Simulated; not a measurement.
# A BaO/NaCl heterostructure: alignment and tunnelling, part 2 of 3

Is the second crystal in BaO/NaCl a barrier for electrons, for holes, or both? The lead is BaO rock salt(001) and the layer set into it NaCl rock salt(001), on a common net of side 3.96 Å (+0.0 % and -1.6 % against typed lattice constants near PBE's). Layer spacings come from each crystal relaxed along the normal on that net, and the joins take the mean spacing. The first steps treat the bulk crystals alone. PBEsol has lattice constants of its own, so the true strain differs.

PBEsol DFT, plane waves, PAW files (the session's first sound run).

So far, slowest decay in the lead, at its filling level (Å⁻¹): step 6 (T(E) of the stack, stack BaO 7 / NaCl 1, barrier thickness …) 0.240.

### Step 8. T(E) of the stack, stack BaO 7 / NaCl 3, barrier thickness 8.36 Å

System of this step: BaO (7) / NaCl (3). The cell holds 20 atoms: 7 O, 7 Ba, 3 Cl and 3 Na. Its edges and angles: a = 3.960 Å, b = 3.960 Å, c = 27.358 Å, α = 90.0°, β = 90.0°, γ = 90.0°. Regions: 0: BaO, 14 atoms (7 O and 7 Ba); 1: NaCl, 6 atoms (3 Cl and 3 Na). The structure's axis is c.

input.yaml

```yaml
crystal:
  lattice:
    - [3.96, 0.0, 0.0]
    - [0.0, 3.96, 0.0]
    - [0.0, 0.0, 27.3581857898]
  atoms:
    - { symbol: O, position: [0.0, 0.0, 0.0] }
    - { symbol: Ba, position: [0.5, 0.5, 0.0] }
    - { symbol: O, position: [0.5, 0.5, 0.0989632035] }
    - { symbol: Ba, position: [0.0, 0.0, 0.0989632035] }
    - { symbol: O, position: [0.0, 0.0, 0.1979264069] }
    - { symbol: Ba, position: [0.5, 0.5, 0.1979264069] }
    - { symbol: O, position: [0.5, 0.5, 0.2968896104] }
    - { symbol: Ba, position: [0.0, 0.0, 0.2968896104] }
    - { symbol: O, position: [0.0, 0.0, 0.3958528138] }
    - { symbol: Ba, position: [0.5, 0.5, 0.3958528138] }
    - { symbol: O, position: [0.5, 0.5, 0.4948160173] }
    - { symbol: Ba, position: [0.0, 0.0, 0.4948160173] }
    - { symbol: O, position: [0.0, 0.0, 0.5937792207] }
    - { symbol: Ba, position: [0.5, 0.5, 0.5937792207] }
    - { symbol: Cl, position: [0.5, 0.5, 0.6944704184] }
    - { symbol: Na, position: [0.0, 0.0, 0.6944704184] }
    - { symbol: Cl, position: [0.0, 0.0, 0.7968896104] }
    - { symbol: Na, position: [0.5, 0.5, 0.7968896104] }
    - { symbol: Cl, position: [0.5, 0.5, 0.8993088023] }
    - { symbol: Na, position: [0.0, 0.0, 0.8993088023] }
kpoints:
  mp_grid: { grid: [6, 6, 1] }
scf:
  occupations: { method: fixed }
  max_iter: 120
hamiltonian:
  xc: pbesol
output:
  eigenvalues: true
  transmission:
    leads: [[6, 8]]
    kpoints: [[0.0, 0.0]]
    e_range: [-1.5, 3.7]
    de: 0.07
  write_potential: true
  write_density: true
  volumetric_format: npy
```

The run is started by

```sh
> dft run input.yaml --threads 8 --pin off --max-ram 20480MiB --backend cpu --events-out ev --progress --plain --runs-dir out
```

Run time: 2.9 s. Hardware: 8 threads of AMD EPYC 9R45, shared host; peak memory 2.2 GiB; 20 s of CPU time.

One spin. Table of transmission, mean over the listed wavevectors by energy, zero at the highest filled level on the SCF mesh:

| energy (eV) | transmission, mean over the listed wavevectors |
| --- | --- |
| -1.50 | 0 |
| -1.36 | 0.00128 |
| -1.22 | 0.00333 |
| -1.08 | 0.00510 |
| -0.94 | 0.00635 |
| -0.80 | 0.00682 |
| -0.66 | 0.00630 |
| -0.52 | 0.00463 |
| -0.38 | 0.00174 |
| -0.24 | 1.9e-5 |
| -0.10 | 1.5e-5 |
| -0.03 | 1.2e-5 |
| 0.04 | 8.9e-6 |
| 0.18 | 0 |
| 0.32 | 0 |
| 0.46 | 0 |
| 0.60 | 0 |
| 0.74 | 0 |
| 0.88 | 0 |
| 1.02 | 0 |
| 1.16 | 0 |
| 1.30 | 0 |
| 1.44 | 0 |
| 1.58 | 0 |
| 1.72 | 0 |
| 1.86 | 0 |
| 2.00 | 2.8e-7 |
| 2.14 | 1.1e-6 |
| 2.28 | 2.8e-6 |
| 2.42 | 5.8e-6 |
| 2.56 | 1.1e-5 |
| 2.70 | 2.0e-5 |
| 2.84 | 3.3e-5 |
| 2.98 | 5.6e-5 |
| 3.12 | 9.2e-5 |
| 3.26 | 1.5e-4 |
| 3.40 | 2.5e-4 |
| 3.54 | 0.168 |
| 3.68 | 0.704 |

At the listed wavevectors the lead's channels close after +0.11 eV and open again at +1.93 eV (grid energies). At +2.13 eV, 0.2 eV over the upper of these grid energies, the mean transmission is 1.0e-6, and at -0.09 eV it is 1.4e-5. In the worse lead the potential repeats within 1.7 meV, which the program lets pass.

### Step 9. Transmission through the layer, stack BaO 7 / NaCl 4, barrier thickness 11.16 Å

System of this step: BaO (7) / NaCl (4). The cell holds 22 atoms: 7 O, 7 Ba, 4 Cl and 4 Na. Its edges and angles: a = 3.960 Å, b = 3.960 Å, c = 30.290 Å, α = 86.3°, β = 86.3°, γ = 90.0°. Regions: 0: BaO, 14 atoms (7 O and 7 Ba); 1: NaCl, 8 atoms (4 Cl and 4 Na). The structure's axis is c.

input.yaml

```yaml
crystal:
  lattice:
    - [3.96, 0.0, 0.0]
    - [0.0, 3.96, 0.0]
    - [1.98, 1.98, 30.160189071]
  atoms:
    - { symbol: O, position: [0.0, 0.0, 0.0] }
    - { symbol: Ba, position: [0.5, 0.5, 0.0] }
    - { symbol: O, position: [0.4551154388, 0.4551154388, 0.0897691225] }
    - { symbol: Ba, position: [-0.0448845612, -0.0448845612, 0.0897691225] }
    - { symbol: O, position: [-0.0897691225, -0.0897691225, 0.1795382449] }
    - { symbol: Ba, position: [0.4102308775, 0.4102308775, 0.1795382449] }
    - { symbol: O, position: [0.3653463163, 0.3653463163, 0.2693073674] }
    - { symbol: Ba, position: [-0.1346536837, -0.1346536837, 0.2693073674] }
    - { symbol: O, position: [-0.1795382449, -0.1795382449, 0.3590764899] }
    - { symbol: Ba, position: [0.3204617551, 0.3204617551, 0.3590764899] }
    - { symbol: O, position: [0.2755771938, 0.2755771938, 0.4488456124] }
    - { symbol: Ba, position: [-0.2244228062, -0.2244228062, 0.4488456124] }
    - { symbol: O, position: [-0.2693073674, -0.2693073674, 0.5386147348] }
    - { symbol: Ba, position: [0.2306926326, 0.2306926326, 0.5386147348] }
    - { symbol: Cl, position: [0.185024343, 0.185024343, 0.6299513139] }
    - { symbol: Na, position: [-0.314975657, -0.314975657, 0.6299513139] }
    - { symbol: Cl, position: [-0.3614276748, -0.3614276748, 0.7228553496] }
    - { symbol: Na, position: [0.1385723252, 0.1385723252, 0.7228553496] }
    - { symbol: Cl, position: [0.0921203074, 0.0921203074, 0.8157593853] }
    - { symbol: Na, position: [-0.4078796926, -0.4078796926, 0.8157593853] }
    - { symbol: Cl, position: [-0.4543317105, -0.4543317105, 0.9086634209] }
    - { symbol: Na, position: [0.0456682895, 0.0456682895, 0.9086634209] }
kpoints:
  mp_grid: { grid: [6, 6, 1] }
scf:
  occupations: { method: fixed }
  max_iter: 120
hamiltonian:
  xc: pbesol
output:
  eigenvalues: true
  transmission:
    leads: [[6, 8]]
    kpoints: [[0.0, 0.0]]
    e_range: [-1.5, 3.7]
    de: 0.07
  write_potential: true
  write_density: true
  volumetric_format: npy
```

Elapsed: 3.8 s, on 8 threads; peak memory 2.6 GiB; 27 s of CPU time.

One spin. The transmission, mean over the listed wavevectors by energy, zero at the highest filled level on the SCF mesh:

| energy (eV) | transmission, mean over the listed wavevectors |
| --- | --- |
| -1.50 | 0 |
| -1.36 | 1.5e-4 |
| -1.22 | 4.0e-4 |
| -1.08 | 6.1e-4 |
| -0.94 | 7.6e-4 |
| -0.80 | 8.2e-4 |
| -0.66 | 7.6e-4 |
| -0.52 | 5.7e-4 |
| -0.38 | 2.2e-4 |
| -0.24 | 2.4e-7 |
| -0.10 | 2.3e-7 |
| -0.03 | 1.8e-7 |
| 0.04 | 1.3e-7 |
| 0.18 | 0 |
| 0.32 | 0 |
| 0.46 | 0 |
| 0.60 | 0 |
| 0.74 | 0 |
| 0.88 | 0 |
| 1.02 | 0 |
| 1.16 | 0 |
| 1.30 | 0 |
| 1.44 | 0 |
| 1.58 | 0 |
| 1.72 | 0 |
| 1.86 | 0 |
| 2.00 | 2.3e-9 |
| 2.14 | 1.0e-8 |
| 2.28 | 3.0e-8 |
| 2.42 | 7.2e-8 |
| 2.56 | 1.6e-7 |
| 2.70 | 3.2e-7 |
| 2.84 | 6.4e-7 |
| 2.98 | 1.3e-6 |
| 3.12 | 2.4e-6 |
| 3.26 | 4.8e-6 |
| 3.40 | 9.3e-6 |
| 3.47 | 0.316 |
| 3.54 | 0.234 |
| 3.68 | 0.136 |

At the listed wavevectors the lead's channels close after +0.11 eV and open again at +1.93 eV (grid energies). At +2.13 eV, 0.2 eV over the upper of these grid energies, the mean transmission is 9.7e-9, and at -0.09 eV it is 2.2e-7. In the worse lead the potential repeats within 2 meV, which the program lets pass.

### Step 10. Transmission through the layer, stack BaO 7 / NaCl 5, barrier thickness 13.96 Å

System of this step: BaO (7) / NaCl (5). The cell holds 24 atoms: 7 O, 7 Ba, 5 Cl and 5 Na. Its edges and angles: a = 3.960 Å, b = 3.960 Å, c = 32.962 Å, α = 90.0°, β = 90.0°, γ = 90.0°. Regions: 0: BaO, 14 atoms (7 O and 7 Ba); 1: NaCl, 10 atoms (5 Cl and 5 Na). The structure's axis is c.

input.yaml

```yaml
crystal:
  lattice:
    - [3.96, 0.0, 0.0]
    - [0.0, 3.96, 0.0]
    - [0.0, 0.0, 32.9621923523]
  atoms:
    - { symbol: O, position: [0.0, 0.0, 0.0] }
    - { symbol: Ba, position: [0.5, 0.5, 0.0] }
    - { symbol: O, position: [0.5, 0.5, 0.0821381563] }
    - { symbol: Ba, position: [0.0, 0.0, 0.0821381563] }
    - { symbol: O, position: [0.0, 0.0, 0.1642763125] }
    - { symbol: Ba, position: [0.5, 0.5, 0.1642763125] }
    - { symbol: O, position: [0.5, 0.5, 0.2464144688] }
    - { symbol: Ba, position: [0.0, 0.0, 0.2464144688] }
    - { symbol: O, position: [0.0, 0.0, 0.3285526251] }
    - { symbol: Ba, position: [0.5, 0.5, 0.3285526251] }
    - { symbol: O, position: [0.5, 0.5, 0.4106907814] }
    - { symbol: Ba, position: [0.0, 0.0, 0.4106907814] }
    - { symbol: O, position: [0.0, 0.0, 0.4928289376] }
    - { symbol: Ba, position: [0.5, 0.5, 0.4928289376] }
    - { symbol: Cl, position: [0.5, 0.5, 0.5764013064] }
    - { symbol: Na, position: [0.0, 0.0, 0.5764013064] }
    - { symbol: Cl, position: [0.0, 0.0, 0.6614078876] }
    - { symbol: Na, position: [0.5, 0.5, 0.6614078876] }
    - { symbol: Cl, position: [0.5, 0.5, 0.7464144688] }
    - { symbol: Na, position: [0.0, 0.0, 0.7464144688] }
    - { symbol: Cl, position: [0.0, 0.0, 0.83142105] }
    - { symbol: Na, position: [0.5, 0.5, 0.83142105] }
    - { symbol: Cl, position: [0.5, 0.5, 0.9164276313] }
    - { symbol: Na, position: [0.0, 0.0, 0.9164276313] }
kpoints:
  mp_grid: { grid: [6, 6, 1] }
scf:
  occupations: { method: fixed }
  max_iter: 120
hamiltonian:
  xc: pbesol
output:
  eigenvalues: true
  dos: { projected: true, e_range: [-5, 7], de: 0.05 }
  transmission:
    leads: [[6, 8]]
    kpoints: [[0.0, 0.0]]
    e_range: [-1.5, 3.7]
    de: 0.07
  write_potential: true
  write_density: true
  volumetric_format: npy
checkpoint:
  write: b5.run
  compress: false
  write_wavefunctions: false
```

Elapsed: 4.1 s, on 8 threads; peak memory 2.9 GiB; 29 s of CPU time.

One spin. The transmission, mean over the listed wavevectors by energy, zero at the highest filled level on the SCF mesh:

| energy (eV) | transmission, mean over the listed wavevectors |
| --- | --- |
| -1.50 | 0 |
| -1.36 | 1.9e-5 |
| -1.22 | 4.8e-5 |
| -1.08 | 7.3e-5 |
| -0.94 | 9.1e-5 |
| -0.80 | 9.8e-5 |
| -0.66 | 9.3e-5 |
| -0.52 | 7.1e-5 |
| -0.38 | 2.8e-5 |
| -0.24 | 6.2e-9 |
| -0.10 | 3.8e-9 |
| -0.03 | 3.7e-9 |
| 0.04 | 3.3e-9 |
| 0.18 | 0 |
| 0.32 | 0 |
| 0.46 | 0 |
| 0.60 | 0 |
| 0.74 | 0 |
| 0.88 | 0 |
| 1.02 | 0 |
| 1.16 | 0 |
| 1.30 | 0 |
| 1.44 | 0 |
| 1.58 | 0 |
| 1.72 | 0 |
| 1.86 | 0 |
| 2.00 | 1.9e-11 |
| 2.14 | 9.9e-11 |
| 2.28 | 3.2e-10 |
| 2.42 | 8.9e-10 |
| 2.56 | 2.2e-9 |
| 2.70 | 5.4e-9 |
| 2.84 | 1.2e-8 |
| 2.98 | 2.9e-8 |
| 3.12 | 6.5e-8 |
| 3.26 | 1.5e-7 |
| 3.40 | 3.6e-7 |
| 3.54 | 0.103 |
| 3.68 | 0.383 |

At the listed wavevectors the lead's channels close after +0.11 eV and open again at +1.93 eV (grid energies). At +2.13 eV, 0.2 eV over the upper of these grid energies, the mean transmission is 9.2e-11, and at -0.09 eV it is 3.8e-9. In the worse lead the potential repeats within 2.4 meV, which the program lets pass.

### Step 11. The series together

Times are for 8 threads of AMD EPYC 9R45, shared host. The series side by side:

| no. | barrier thickness (Å) | potential step in the lower lead (meV) | time | memory (GiB) |
| --- | --- | --- | --- | --- |
| 1 | 2.75 | 0.8 | 2.1 s | 1.6 |
| 2 | 5.56 | 1.7 | 2.9 s | 1.9 |
| 3 | 8.36 | 1.7 | 2.9 s | 2.2 |
| 4 | 11.16 | 2 | 3.8 s | 2.6 |
| 5 | 13.96 | 2.4 | 4.1 s | 2.9 |

The runs together. Transmission, mean over the listed wavevectors against energy, zero at the highest filled level on the SCF mesh:

| energy (eV) | 2.75 | 5.56 | 8.36 | 11.16 | 13.96 |
| --- | --- | --- | --- | --- | --- |
| -1.5000 | 0 | 0 | 0 | 0 | 0 |
| -1.2200 | 0.291 | 0.0273 | 0.00333 | 4.0e-4 | 4.8e-5 |
| -1.0100 | 0.427 | 0.0476 | 0.00580 | 6.9e-4 | 8.3e-5 |
| -0.8000 | 0.472 | 0.0557 | 0.00682 | 8.2e-4 | 9.8e-5 |
| -0.7300 | 0.466 | 0.0547 | 0.00670 | 8.0e-4 | 9.7e-5 |
| -0.5200 | 0.365 | 0.0384 | 0.00463 | 5.7e-4 | 7.1e-5 |
| -0.2400 | 0.0745 | 0.00117 | 1.9e-5 | 2.4e-7 | 6.2e-9 |
| -0.0300 | 0.0419 | 7.3e-4 | 1.2e-5 | 1.8e-7 | 3.7e-9 |
| 0.2500 | 0 | 0 | 0 | 0 | 0 |
| 0.5300 | 0 | 0 | 0 | 0 | 0 |
| 0.7400 | 0 | 0 | 0 | 0 | 0 |
| 1.0200 | 0 | 0 | 0 | 0 | 0 |
| 1.2300 | 0 | 0 | 0 | 0 | 0 |
| 1.5100 | 0 | 0 | 0 | 0 | 0 |
| 1.7200 | 0 | 0 | 0 | 0 | 0 |
| 2.0000 | 0.00556 | 3.2e-5 | 2.8e-7 | 2.3e-9 | 1.9e-11 |
| 2.2800 | 0.0267 | 2.5e-4 | 2.8e-6 | 3.0e-8 | 3.2e-10 |
| 2.4900 | 0.0482 | 5.9e-4 | 8.0e-6 | 1.1e-7 | 1.4e-9 |
| 2.7700 | 0.0806 | 0.00142 | 2.6e-5 | 4.6e-7 | 8.2e-9 |
| 2.9800 | 0.106 | 0.00245 | 5.6e-5 | 1.3e-6 | 2.9e-8 |
| 3.2600 | 0.140 | 0.00469 | 1.5e-4 | 4.8e-6 | 1.5e-7 |
| 3.4700 | 0.241 | 0.0576 | 0.0609 | 0.316 | 0.0428 |
| 3.6100 | 0.390 | 0.0859 | 0.343 | 0.174 | 0.189 |

### Step 12. Band offsets

This step: Band offsets by the line-up of averaged potentials, PBEsol DFT, plane waves, PAW files.

The middles of both crystals in the thickest stack are taken as bulk-like. The averaged potential there ties each bulk run's band edges to one scale.

align.yaml

```yaml
offset:
  left: { bulk: { run: BaO.run }, window: [6.115, 11.53], period: 2.7075 }
  right: { bulk: { run: NaCl.run }, window: [22.953, 27.607], period: 2.802 }
  interface: { run: b5.run, axis: 3 }
```

The run is started by

```sh
> dft align-bands align.yaml -- --threads 8 --pin off
```

Wall time 0.04 s (8 threads).

Numbers from this step:

| Quantity | Value |
| --- | --- |
| valence-band offset | -3.417 eV |
| conduction-band offset | -0.1259 eV |
| line-up of the mean potentials | 1.263 eV |
| climb of the potential across the left window | 0.002163 eV |
| climb of the potential across the right window | -0.001899 eV |

The valence offset is -3.42 eV. Inside the windows the averaged potential varies by 0.0025 eV at most, within the program's limit of 0.03 eV. By hand: the valence edge lies +3.779 eV from the mean potential in the first crystal and -0.900 eV in the second, and the means differ by +1.263 eV across the join, so the offset is (-0.900) − (+3.779) + (+1.263) = -3.417 eV.

### Step 13. The alignment as a diagram

This step: Band alignment, PBEsol DFT, plane waves, PAW files.

No new run: the edges on one scale.

Band alignment, in eV, zero at the valence edge of the left side:

|  | conduction bottom | valence top |
| --- | --- | --- |
| BaO (PBEsol) | 1.72 | 0.00 |
| NaCl (PBEsol) | 1.59 | -3.42 |

### Step 14. Relaxing the interfaces

This step: PBEsol DFT, plane waves, PAW files.

The stack is relaxed at a fixed cell, since the spacings at the joins were only estimated. The total length stays as laid. The atoms in the middle of the lead are held.

Changes to input.yaml since step 10:

```diff
@@ -37,16 +37,7 @@
   xc: pbesol
+relax:
+  f_tol: 0.03
+  max_steps: 40
+  constraints: [{ sites: [2, 3, 4, 5, 6, 7, 8, 9, 10, 11] }]
 output:
-  eigenvalues: true
-  dos: { projected: true, e_range: [-5, 7], de: 0.05 }
-  transmission:
-    leads: [[6, 8]]
-    kpoints: [[0.0, 0.0]]
-    e_range: [-1.5, 3.7]
-    de: 0.07
-  write_potential: true
-  write_density: true
-  volumetric_format: npy
-checkpoint:
-  write: b5.run
-  compress: false
-  write_wavefunctions: false
+  forces: true
```

The run is started by

```sh
> dft run input.yaml --threads 8 --pin off --max-ram 20480MiB --backend cpu --events-out ev --progress --plain --runs-dir out
```

Run time: 6.9 s. Hardware: 8 threads; peak memory 2.9 GiB; 50 s of CPU time.

(Continued in part 3 of 3.)

[Logs are printed without paths, hosts, clocks, repeated set-up lines and the standing remarks that a program may print on its own settings, such as how far it seeks lower states.]

[Hosts, paths, dates, database ids (printed as entryN), source tags and the programs' standing remarks are cut or masked in the printed files.]
